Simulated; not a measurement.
# Simulated STM of Ti(0001)-(√3×√3)R30°-As, hcp site

What would an STM show on Ti(0001)-(√3×√3)R30°-As, hcp site at several biases?

Program: an electronic-structure code. Level of theory: plane-wave DFT, PBE-D3(BJ), built-in PAW, in the first sound run; inputs show where later runs differ. Results are calculated unless marked as measured.

This is a report of a sequence of runs, with most program output left out.

**1. The starting structure**

The cell holds 13 atoms: 12 Ti and 1 As. Cell: a = 5.110 Å, b = 5.110 Å, c = 26.306 Å, α = 90.0°, β = 90.0°, γ = 60.0°. Vacuum lies along c.

**2. Relaxing the slab**

The structure is relaxed first, because levels and dipoles at a surface follow the positions of the outer atoms.

Input file input.yaml:

```yaml
crystal:
  lattice:
    - [5.1095498823, 0.0, 0.0]
    - [2.5547749412, 4.425, 0.0]
    - [0.0, 0.0, 26.3060732419]
  atoms:
    - { symbol: Ti, position: [0.0, 0.33333333, 0.3231193011] }
    - { symbol: Ti, position: [0.33333333, 0.66666667, 0.3231193011] }
    - { symbol: Ti, position: [0.66666667, 0.0, 0.3231193011] }
    - { symbol: Ti, position: [0.0, 0.0, 0.4121595762] }
    - { symbol: Ti, position: [0.33333333, 0.33333333, 0.4121595762] }
    - { symbol: Ti, position: [0.66666667, 0.66666667, 0.4121595762] }
    - { symbol: Ti, position: [0.0, 0.33333333, 0.5011998514] }
    - { symbol: Ti, position: [0.33333333, 0.66666667, 0.5011998514] }
    - { symbol: Ti, position: [0.66666667, 0.0, 0.5011998514] }
    - { symbol: Ti, position: [0.0, 0.0, 0.5902401266] }
    - { symbol: Ti, position: [0.33333333, 0.33333333, 0.5902401266] }
    - { symbol: Ti, position: [0.66666667, 0.66666667, 0.5902401266] }
    - { symbol: As, position: [0.6666666667, 1.0, 0.6768806989] }
kpoints:
  mp_grid: { grid: [6, 6, 1] }
hamiltonian:
  xc: pbe
  dispersion: d3bj
scf:
  occupations: { method: fermi_dirac, width: 0.1 }
  convergence: { dr2_threshold: 1.0e-08 }
efield:
  axis: 3
  dipole_correction: true
  ramp_position: 0.97
  ramp_width: 0.06
relax:
  f_tol: 0.015
  max_steps: 90
  constraints: [{ sites: [0, 1, 2, 3, 4, 5] }]
output:
  write_potential: true
  write_density: true
  volumetric_format: npy
```

The run is started by

```bash
$ dft run input.yaml --threads 4 --pin off --max-ram 6144MiB --backend cpu --events-out ev --progress --plain --runs-dir out
```

Run time: 81 s. Hardware: 4 threads of Arm Neoverse V1, shared host; peak memory 1.5 GiB; 5.3 min of CPU time.

Relaxation path:

```csv
step,energy less that of the first step (eV),largest force component (eV/Å)
1,0.0000,2.7076
2,-0.5285,1.5440
3,-0.7156,0.3194
4,-0.7751,0.1625
5,-0.7826,0.0155
6,-0.7826,0.0055
```

The run keeps the 6 symmetry operations that it works with, so distortions that break them were not tested.

The atoms that moved most (Å):

```csv
atom,dx,dy,dz,length
As13,0.000,0.000,-0.536,0.536
Ti11,0.029,-0.050,-0.181,0.190
Ti10,-0.058,0.000,-0.181,0.190
Ti12,0.029,0.050,-0.181,0.190
Ti9,0.000,0.000,-0.088,0.088
Ti7,0.000,0.000,-0.025,0.025
Ti8,0.000,0.000,-0.025,0.025
```

The relaxed structure:

```cif
data_structure
_symmetry_space_group_name_H-M 'P 1'
_symmetry_Int_Tables_number 1
_cell_length_a 5.1095
_cell_length_b 5.1095
_cell_length_c 26.3061
_cell_angle_alpha 90.000
_cell_angle_beta 90.000
_cell_angle_gamma 60.000
_cell_volume 594.77
loop_
_atom_site_label
_atom_site_type_symbol
_atom_site_fract_x
_atom_site_fract_y
_atom_site_fract_z
_atom_site_occupancy
Ti1 Ti 0.00000 0.33333 0.32312 1
Ti2 Ti 0.33333 0.66667 0.32312 1
Ti3 Ti 0.66667 0.00000 0.32312 1
Ti4 Ti 0.00000 0.00000 0.41216 1
Ti5 Ti 0.33333 0.33333 0.41216 1
Ti6 Ti 0.66667 0.66667 0.41216 1
Ti7 Ti 0.00000 0.33333 0.50025 1
Ti8 Ti 0.33333 0.66667 0.50025 1
Ti9 Ti 0.66667 0.00000 0.49786 1
Ti10 Ti 0.98870 0.00000 0.58335 1
Ti11 Ti 0.34464 0.32203 0.58335 1
Ti12 Ti 0.66667 0.67797 0.58335 1
As13 As 0.66667 0.00000 0.65650 1
```

This step gave:

```
energy at zero smearing        : -34854.2382 eV
work function, upper face      : 5.074 eV
work function, lower face      : 4.411 eV
dipole along the normal        : -0.08280 e·Å
step between the vacuum levels : 0.6627 eV
```

The relaxation took 6 steps and lowered the energy by 0.78 eV; the largest force on the free atoms ends at 0.0055 eV/Å.

The work function of the upper face is 5.07 eV.

**3. Band densities for the images**

This step: plane-wave DFT, PBE-D3(BJ), built-in PAW; Tersoff-Hamann images.

In the Tersoff-Hamann model the current follows the density of the states between the Fermi level and the bias, at the tip's place. That density is a faint tail, so the mesh is dense, empty bands are added and converged tightly, and narrow windows give the spectrum.

Input file input.yaml:

```yaml
crystal:
  lattice:
    - [5.1095498823, 0.0, 0.0]
    - [2.5547749412, 4.425, 0.0]
    - [0.0, 0.0, 26.3060732419]
  atoms:
    - { symbol: Ti, position: [0.0, 0.3333333333, 0.3231193011] }
    - { symbol: Ti, position: [0.3333333333, 0.6666666667, 0.3231193011] }
    - { symbol: Ti, position: [0.6666666667, 0.0, 0.3231193011] }
    - { symbol: Ti, position: [-1.7e-09, 0.0, 0.4121595762] }
    - { symbol: Ti, position: [0.333333335, 0.3333333317, 0.4121595762] }
    - { symbol: Ti, position: [0.6666666667, 0.6666666683, 0.4121595762] }
    - { symbol: Ti, position: [0.0, 0.3333333333, 0.5002503971] }
    - { symbol: Ti, position: [0.3333333333, 0.6666666667, 0.5002503971] }
    - { symbol: Ti, position: [0.6666666667, 0.0, 0.4978631567] }
    - { symbol: Ti, position: [-0.0113036821, 0.0, 0.5833548621] }
    - { symbol: Ti, position: [0.3446370154, 0.3220296512, 0.5833548621] }
    - { symbol: Ti, position: [0.6666666667, 0.6779703488, 0.5833548621] }
    - { symbol: As, position: [0.6666666667, 1.0, 0.6564982743] }
kpoints:
  mp_grid: { grid: [12, 12, 1] }
hamiltonian:
  xc: pbe
  dispersion: d3bj
scf:
  occupations: { method: fermi_dirac, width: 0.05 }
  convergence: { dr2_threshold: 1.0e-09 }
  n_extra_bands: 26
efield:
  axis: 3
  dipole_correction: true
  ramp_position: 0.97
  ramp_width: 0.06
output:
  band_densities:
    - { e_range: [-0.3, 0] }
    - { e_range: [-1.0, 0] }
    - { e_range: [-2.0, 0] }
    - { e_range: [0, 0.3] }
    - { e_range: [0, 1.0] }
    - { e_range: [0, 2.0] }
    - { e_range: [-2.0, -1.8] }
    - { e_range: [-1.8, -1.6] }
    - { e_range: [-1.6, -1.4] }
    - { e_range: [-1.4, -1.2] }
    - { e_range: [-1.2, -1.0] }
    - { e_range: [-1.0, -0.8] }
    - { e_range: [-0.8, -0.6] }
    - { e_range: [-0.6, -0.4] }
    - { e_range: [-0.4, -0.2] }
    - { e_range: [-0.2, 0.0] }
    - { e_range: [0.0, 0.2] }
    - { e_range: [0.2, 0.4] }
    - { e_range: [0.4, 0.6] }
    - { e_range: [0.6, 0.8] }
    - { e_range: [0.8, 1.0] }
    - { e_range: [1.0, 1.2] }
    - { e_range: [1.2, 1.4] }
    - { e_range: [1.4, 1.6] }
    - { e_range: [1.6, 1.8] }
    - { e_range: [1.8, 2.0] }
  band_residual_tolerance: 0.0001
  dos: { projected: true, e_range: [-5, 4] }
  write_potential: true
  write_density: true
  volumetric_format: npy
```

It took 2.2 min on 4 threads; peak memory 2.4 GiB.

This step gave:

| Quantity | Value |
| --- | --- |
| energy at zero smearing | -34854.2340 eV |
| work function, upper face | 5.039 eV |
| work function, lower face | 4.448 eV |
| dipole along the normal | -0.07383 e·Å |
| decay constant at -0.3 V | 1.222 Å⁻¹ |
| decay constant at -1 V | 1.334 Å⁻¹ |
| decay constant at -2 V | 1.373 Å⁻¹ |
| decay constant at +0.3 V | 1.249 Å⁻¹ |
| decay constant at +1 V | 1.213 Å⁻¹ |
| decay constant at +2 V | 1.085 Å⁻¹ |
| step between the vacuum levels | 0.5909 eV |

Tip height over the top atom over a1 and a2. Constant current at the density 1.767e-05 e/Å^3, sample bias +1 V.

Ten even steps from '_' (3.21 Å) to '@' (3.77 Å):
```
++==--....::--++**%%%%@@@@@@@@@@%%##
**==--::....::==++##%%@@@@@@@@%%%%##
**==--::......--==**##%%%%@@%%%%%%##
++==--::..____..--==**####%%%%%%##**
++==--..________::--==++**######****
==--::..________..::--==++++****++++
--::::....________..::----==========
::::..........____......::----------
..........::::::............::::::..
__......::----------::::..........__
____..::----==========--::::....____
____..::--==++++****++++==--::..____
______::--==++**######****++==--..__
..____..--==**####%%%%%%##**++==--::
::......--==**##%%%%@@%%%%%%##**==--
--::....::==++##%%@@@@@@@@%%%%##**==
==--....::--++**%%%%@@@@@@@@@@%%##++
++--::....::==**##%%@@@@@@@@@@%%##**
```
Columns: a1 from 0 to 0.944; rows upwards: a2 from 0 to 0.944.

Tip height over the top atom over a1 and a2. Constant current at the density 7.005e-05 e/Å^3, sample bias +2 V.

Values in Å, 12 rows by 16 columns, each cell a mean:
```
3.52 3.39 3.27 3.20 3.22 3.32 3.46 3.59 3.71 3.78 3.83 3.85 3.84 3.80 3.74 3.65
3.55 3.42 3.30 3.19 3.16 3.22 3.33 3.47 3.60 3.70 3.76 3.80 3.80 3.78 3.74 3.66
3.53 3.42 3.30 3.19 3.11 3.11 3.18 3.29 3.43 3.54 3.62 3.67 3.70 3.70 3.67 3.62
3.47 3.38 3.28 3.18 3.10 3.06 3.09 3.16 3.27 3.38 3.47 3.54 3.58 3.59 3.58 3.54
3.35 3.30 3.24 3.18 3.13 3.10 3.09 3.11 3.15 3.21 3.28 3.34 3.39 3.41 3.42 3.40
3.24 3.22 3.20 3.20 3.19 3.20 3.20 3.19 3.19 3.19 3.20 3.22 3.24 3.26 3.27 3.26
3.11 3.14 3.18 3.23 3.29 3.34 3.37 3.38 3.37 3.34 3.29 3.24 3.20 3.16 3.13 3.11
3.06 3.10 3.17 3.26 3.35 3.43 3.49 3.52 3.52 3.50 3.45 3.39 3.30 3.22 3.14 3.08
3.09 3.09 3.16 3.28 3.40 3.51 3.59 3.65 3.68 3.68 3.64 3.59 3.51 3.40 3.29 3.17
3.19 3.13 3.17 3.27 3.40 3.52 3.63 3.71 3.76 3.77 3.76 3.72 3.65 3.56 3.44 3.31
3.34 3.23 3.19 3.24 3.36 3.50 3.62 3.72 3.79 3.83 3.84 3.82 3.78 3.70 3.60 3.48
3.44 3.31 3.22 3.22 3.30 3.43 3.57 3.69 3.78 3.84 3.86 3.86 3.83 3.77 3.69 3.58
```
Columns: a1 from 0 to 0.944; rows upwards: a2 from 0 to 0.944.

Tip height over the top atom over a1 and a2. Constant current at the density 1.140e-06 e/Å^3, sample bias -0.3 V.

Ten even steps from '0' (2.98 Å) to '9' (3.86 Å):
```
643223467899999987
653212356789999987
653211235678899887
653210123567888877
653210012356677776
543210001234566666
433210000123445555
332211111112233333
222222222222222222
111223333333221111
001234455554332100
001234566666543210
001235667777665321
101235678888776532
211235678899887653
321235678999998765
432234678999999876
542223567899999886
```
Columns: a1 from 0 to 0.944; rows upwards: a2 from 0 to 0.944.

Tip height over the top atom over a1 and a2. Constant current at the density 3.150e-05 e/Å^3, sample bias -2 V.

Values in Å, 12 rows by 16 columns, each cell a mean:
```
3.51 3.36 3.21 3.13 3.17 3.30 3.46 3.59 3.71 3.78 3.83 3.85 3.84 3.81 3.74 3.65
3.55 3.41 3.25 3.12 3.08 3.17 3.32 3.47 3.60 3.70 3.76 3.80 3.81 3.79 3.74 3.66
3.53 3.41 3.27 3.12 3.01 3.00 3.11 3.26 3.41 3.53 3.61 3.67 3.70 3.70 3.68 3.62
3.47 3.37 3.25 3.11 2.99 2.93 2.97 3.08 3.23 3.35 3.45 3.53 3.57 3.59 3.58 3.55
3.34 3.28 3.20 3.11 3.04 2.99 2.98 3.00 3.07 3.14 3.23 3.30 3.36 3.39 3.40 3.39
3.20 3.17 3.14 3.12 3.12 3.12 3.13 3.13 3.13 3.13 3.14 3.16 3.18 3.21 3.22 3.22
3.02 3.05 3.10 3.17 3.24 3.30 3.34 3.36 3.35 3.32 3.27 3.20 3.14 3.08 3.03 3.01
2.93 2.98 3.09 3.21 3.32 3.41 3.47 3.51 3.52 3.50 3.45 3.38 3.28 3.17 3.05 2.96
2.98 2.98 3.09 3.24 3.38 3.50 3.59 3.65 3.68 3.68 3.65 3.59 3.51 3.39 3.25 3.10
3.12 3.04 3.09 3.23 3.39 3.52 3.63 3.71 3.76 3.77 3.76 3.72 3.65 3.56 3.43 3.28
3.30 3.16 3.12 3.20 3.35 3.50 3.62 3.72 3.80 3.83 3.84 3.82 3.78 3.70 3.60 3.47
3.42 3.26 3.15 3.16 3.28 3.43 3.58 3.69 3.78 3.84 3.86 3.86 3.83 3.78 3.69 3.58
```
Columns: a1 from 0 to 0.944; rows upwards: a2 from 0 to 0.944.

Density over a1 and a2. Constant height 3.5 Å over the top atom, sample bias -0.3 V.

Values in units of 1e-6 e/Å³, 12 rows by 16 columns, each cell a mean:
```
1.2 0.9 0.7 0.6 0.6 0.8 1.1 1.4 2.0 2.4 2.8 2.9 2.8 2.6 2.1 1.7
1.3 0.9 0.7 0.6 0.5 0.6 0.8 1.1 1.5 1.9 2.3 2.5 2.6 2.4 2.1 1.7
1.2 0.9 0.7 0.6 0.5 0.5 0.6 0.7 1.0 1.2 1.5 1.8 1.9 1.9 1.8 1.5
1.1 0.9 0.7 0.6 0.5 0.4 0.5 0.5 0.7 0.9 1.1 1.2 1.4 1.4 1.4 1.3
0.8 0.7 0.6 0.6 0.5 0.5 0.5 0.5 0.5 0.6 0.7 0.8 0.9 0.9 0.9 0.9
0.6 0.6 0.6 0.6 0.6 0.6 0.6 0.6 0.6 0.6 0.6 0.6 0.6 0.7 0.7 0.7
0.5 0.5 0.6 0.6 0.7 0.8 0.8 0.9 0.8 0.8 0.7 0.7 0.6 0.5 0.5 0.5
0.4 0.5 0.5 0.7 0.8 1.0 1.1 1.2 1.2 1.2 1.0 0.9 0.7 0.6 0.5 0.5
0.5 0.5 0.5 0.7 0.9 1.2 1.4 1.7 1.8 1.8 1.7 1.4 1.2 0.9 0.7 0.6
0.6 0.5 0.5 0.7 0.9 1.2 1.6 1.9 2.2 2.3 2.3 2.0 1.7 1.3 1.0 0.7
0.8 0.6 0.6 0.6 0.8 1.1 1.6 2.0 2.5 2.8 2.8 2.7 2.4 1.9 1.5 1.1
1.0 0.7 0.6 0.6 0.7 1.0 1.4 1.8 2.4 2.8 3.0 3.0 2.8 2.3 1.9 1.4
```
Columns: a1 from 0 to 0.944; rows upwards: a2 from 0 to 0.944.

The local density of states 4 A over the top atom by energy, zero at the Fermi level; values in e/(Å³ eV):

```csv
energy (eV),mean over the cell,over As (atom 13),over Ti (atom 10)
-1.90,1.6e-6,3.4e-6,1.6e-6
-1.70,5.4e-6,1.1e-5,5.2e-6
-1.50,4.2e-6,9.2e-6,4.0e-6
-1.30,9.3e-6,2.7e-5,8.6e-6
-1.10,5.0e-6,1.5e-5,4.6e-6
-0.90,3.0e-6,8.9e-6,2.8e-6
-0.70,4.6e-6,1.3e-5,4.3e-6
-0.50,4.5e-6,1.4e-5,4.2e-6
-0.30,9.8e-7,3.0e-6,9.1e-7
-0.10,1.2e-6,2.5e-6,1.2e-6
0.10,1.0e-6,1.2e-6,1.1e-6
0.30,3.4e-6,6.7e-6,3.3e-6
0.50,8.2e-6,1.5e-5,8.2e-6
0.70,8.0e-6,1.6e-5,8.1e-6
0.90,5.6e-6,9.0e-6,6.0e-6
1.10,1.5e-5,2.4e-5,1.5e-5
1.30,1.3e-5,2.4e-5,1.2e-5
1.50,6.1e-6,1.3e-5,6.0e-6
1.70,3.4e-5,8.8e-5,3.2e-5
1.90,2.4e-5,5.7e-5,2.3e-5
```

States from -0.3 to 0 eV. The planar mean of the window's density by height over the top atom:

```csv
height over the top atom (Å),planar mean of the window's density (e/Å³)
1.50,1.4e-4
1.75,8.0e-5
2.00,4.4e-5
2.25,2.4e-5
2.50,1.3e-5
2.75,7.1e-6
3.00,3.9e-6
3.25,2.1e-6
3.50,1.1e-6
3.75,6.2e-7
4.00,3.4e-7
4.25,1.8e-7
4.50,9.9e-8
4.75,5.4e-8
5.00,2.9e-8
5.25,1.6e-8
5.50,8.6e-9
5.75,4.7e-9
6.00,2.5e-9
6.25,1.4e-9
6.50,7.4e-10
6.75,4.0e-10
7.00,2.3e-10
7.25,1.6e-10
```

Projected DOS per atom over height of the atomic layer and energy from the Fermi level. Layers: Ti3 Ti3 Ti3 Ti3 As from below.

Ten even steps from '_' (0.02 states/eV) to '@' (2.92 states/eV), each cell a mean:
```
##++==**..
====--::__
********..
####@@@@::
##****@@--
@@==++**__
%%==--::__
==::::::..
****++**::
++--==--::
::--======
--==++++**
--==--::==
::------**
..::----**
........::
______....
__________
__________
__________
__________
__________
```
Columns: height of the atomic layer (Å) from 8.5 to 17.3 (not evenly spaced); rows upwards: energy from the Fermi level (eV) from -4.97 to 1.96.

Band density in the ca plane at fractional y = 0.000, with atoms of Ti and As within 0.2 Å of it.

Ten steps, logarithmic in the rise over the least value, from '0' (0.00 Å⁻³) to '9' (0.33 Å⁻³), each cell a mean:
```
54444578764433223357753211100000000000000000
55443445654443333345542211110000000000000000
67643323444455543334321111111000000000000000
89853222344467753233211110111100000000000000
99853222344368862233211100111100000000000000
89743222344457753233211111111100000000000000
66533222333334543233211111111000000000000000
54322222332222322222221111110000000000000000
43322222222222221112221110000000000000000000
43322222222222221122221110000000000000000000
44333333222222222222221110000000000000000000
44333454333332222233432110000000000000000000
54444577654332223346653110000000000000000000
54444578864332223357763211000000000000000000
```
Columns run along c (16.0 Å, from fractional 0.32 to 0.92 of the cell), rows up along a (5.1 Å). Atoms in or near the plane, at fractional coordinates: Ti at (0.32, 0.67), Ti at (0.41, 0.00), Ti at (0.50, 0.67), Ti at (0.58, 0.99), As at (0.66, 0.67).

Band density in the ca plane at fractional y = 0.000, with atoms of Ti and As within 0.2 Å of it.

Values in Å⁻³, 8 rows by 16 columns, each cell a mean:
```
0.08 0.07 0.30 0.15 0.07 0.08 0.13 0.31 0.04 0.01 0.00 0.00 0.00 0.00 0.00 0.00
0.26 0.09 0.10 0.07 0.12 0.14 0.08 0.05 0.03 0.03 0.02 0.00 0.00 0.00 0.00 0.00
0.69 0.13 0.09 0.07 0.27 0.32 0.07 0.03 0.02 0.01 0.03 0.00 0.00 0.00 0.00 0.00
0.27 0.07 0.07 0.06 0.12 0.14 0.06 0.03 0.03 0.03 0.02 0.00 0.00 0.00 0.00 0.00
0.05 0.03 0.03 0.03 0.03 0.03 0.03 0.03 0.02 0.01 0.01 0.00 0.00 0.00 0.00 0.00
0.04 0.03 0.02 0.03 0.03 0.02 0.02 0.03 0.01 0.00 0.00 0.00 0.00 0.00 0.00 0.00
0.05 0.04 0.09 0.06 0.04 0.05 0.03 0.08 0.01 0.00 0.00 0.00 0.00 0.00 0.00 0.00
0.07 0.07 0.44 0.20 0.06 0.08 0.13 0.38 0.03 0.00 0.00 0.00 0.00 0.00 0.00 0.00
```
Columns run along c (16.0 Å, from fractional 0.32 to 0.92 of the cell), rows up along a (5.1 Å). Atoms in or near the plane, at fractional coordinates: Ti at (0.32, 0.67), Ti at (0.41, 0.00), Ti at (0.50, 0.67), Ti at (0.58, 0.99), As at (0.66, 0.67).

Band density in the ca plane at fractional y = 0.000, with atoms of Ti and As within 0.2 Å of it.

Ten steps, logarithmic in the rise over the least value, from '0' (-0.1 Å⁻³) to '9' (1.3 Å⁻³), each cell a mean:
```
56555689876556666679986554444433333333333333
66655567765556666667766555554443333333333333
77765566655567765666555666655443333333333333
99865566655679876665556654565444333333333333
99866566655689976665556640465444333333333333
99765556655678876655556654665444333333333333
76655555555566665555555666655443333333333333
55555555555555555555555555554443333333333333
55555555555555555555555544444433333333333333
55555555555555555555554444444333333333333333
55555555555555555555554444433333333333333333
55555566655555555555654444433333333333333333
55555678865555665568875444433333333333333333
55556789976556666689986444444333333333333333
```
Columns run along c (16.0 Å, from fractional 0.32 to 0.92 of the cell), rows up along a (5.1 Å). Atoms in or near the plane, at fractional coordinates: Ti at (0.32, 0.67), Ti at (0.41, 0.00), Ti at (0.50, 0.67), Ti at (0.58, 0.99), As at (0.66, 0.67).

By hand: a state at energy E under a flat barrier decays with κ = 0.512 √(barrier in eV) Å⁻¹. For the window at +0.3 V the mean barrier is 5.04 − (+0.15) = 4.89 eV, so κ = 1.13 Å⁻¹ for states at the zone centre; the fit gives 1.25 Å⁻¹. It is larger, as for states with momentum along the surface, which decay faster.

Over the biases and setpoints the corrugation runs from 0.34 to 1.2 Å.

[end of part 1 of 2]

[Logs are printed without paths, hosts, clocks, repeated set-up lines and the standing remarks that a program may print on its own settings, such as how far it seeks lower states.]

[Hosts, paths, dates, database ids (printed as entryN), source tags and the programs' standing remarks are cut or masked in the printed files.]
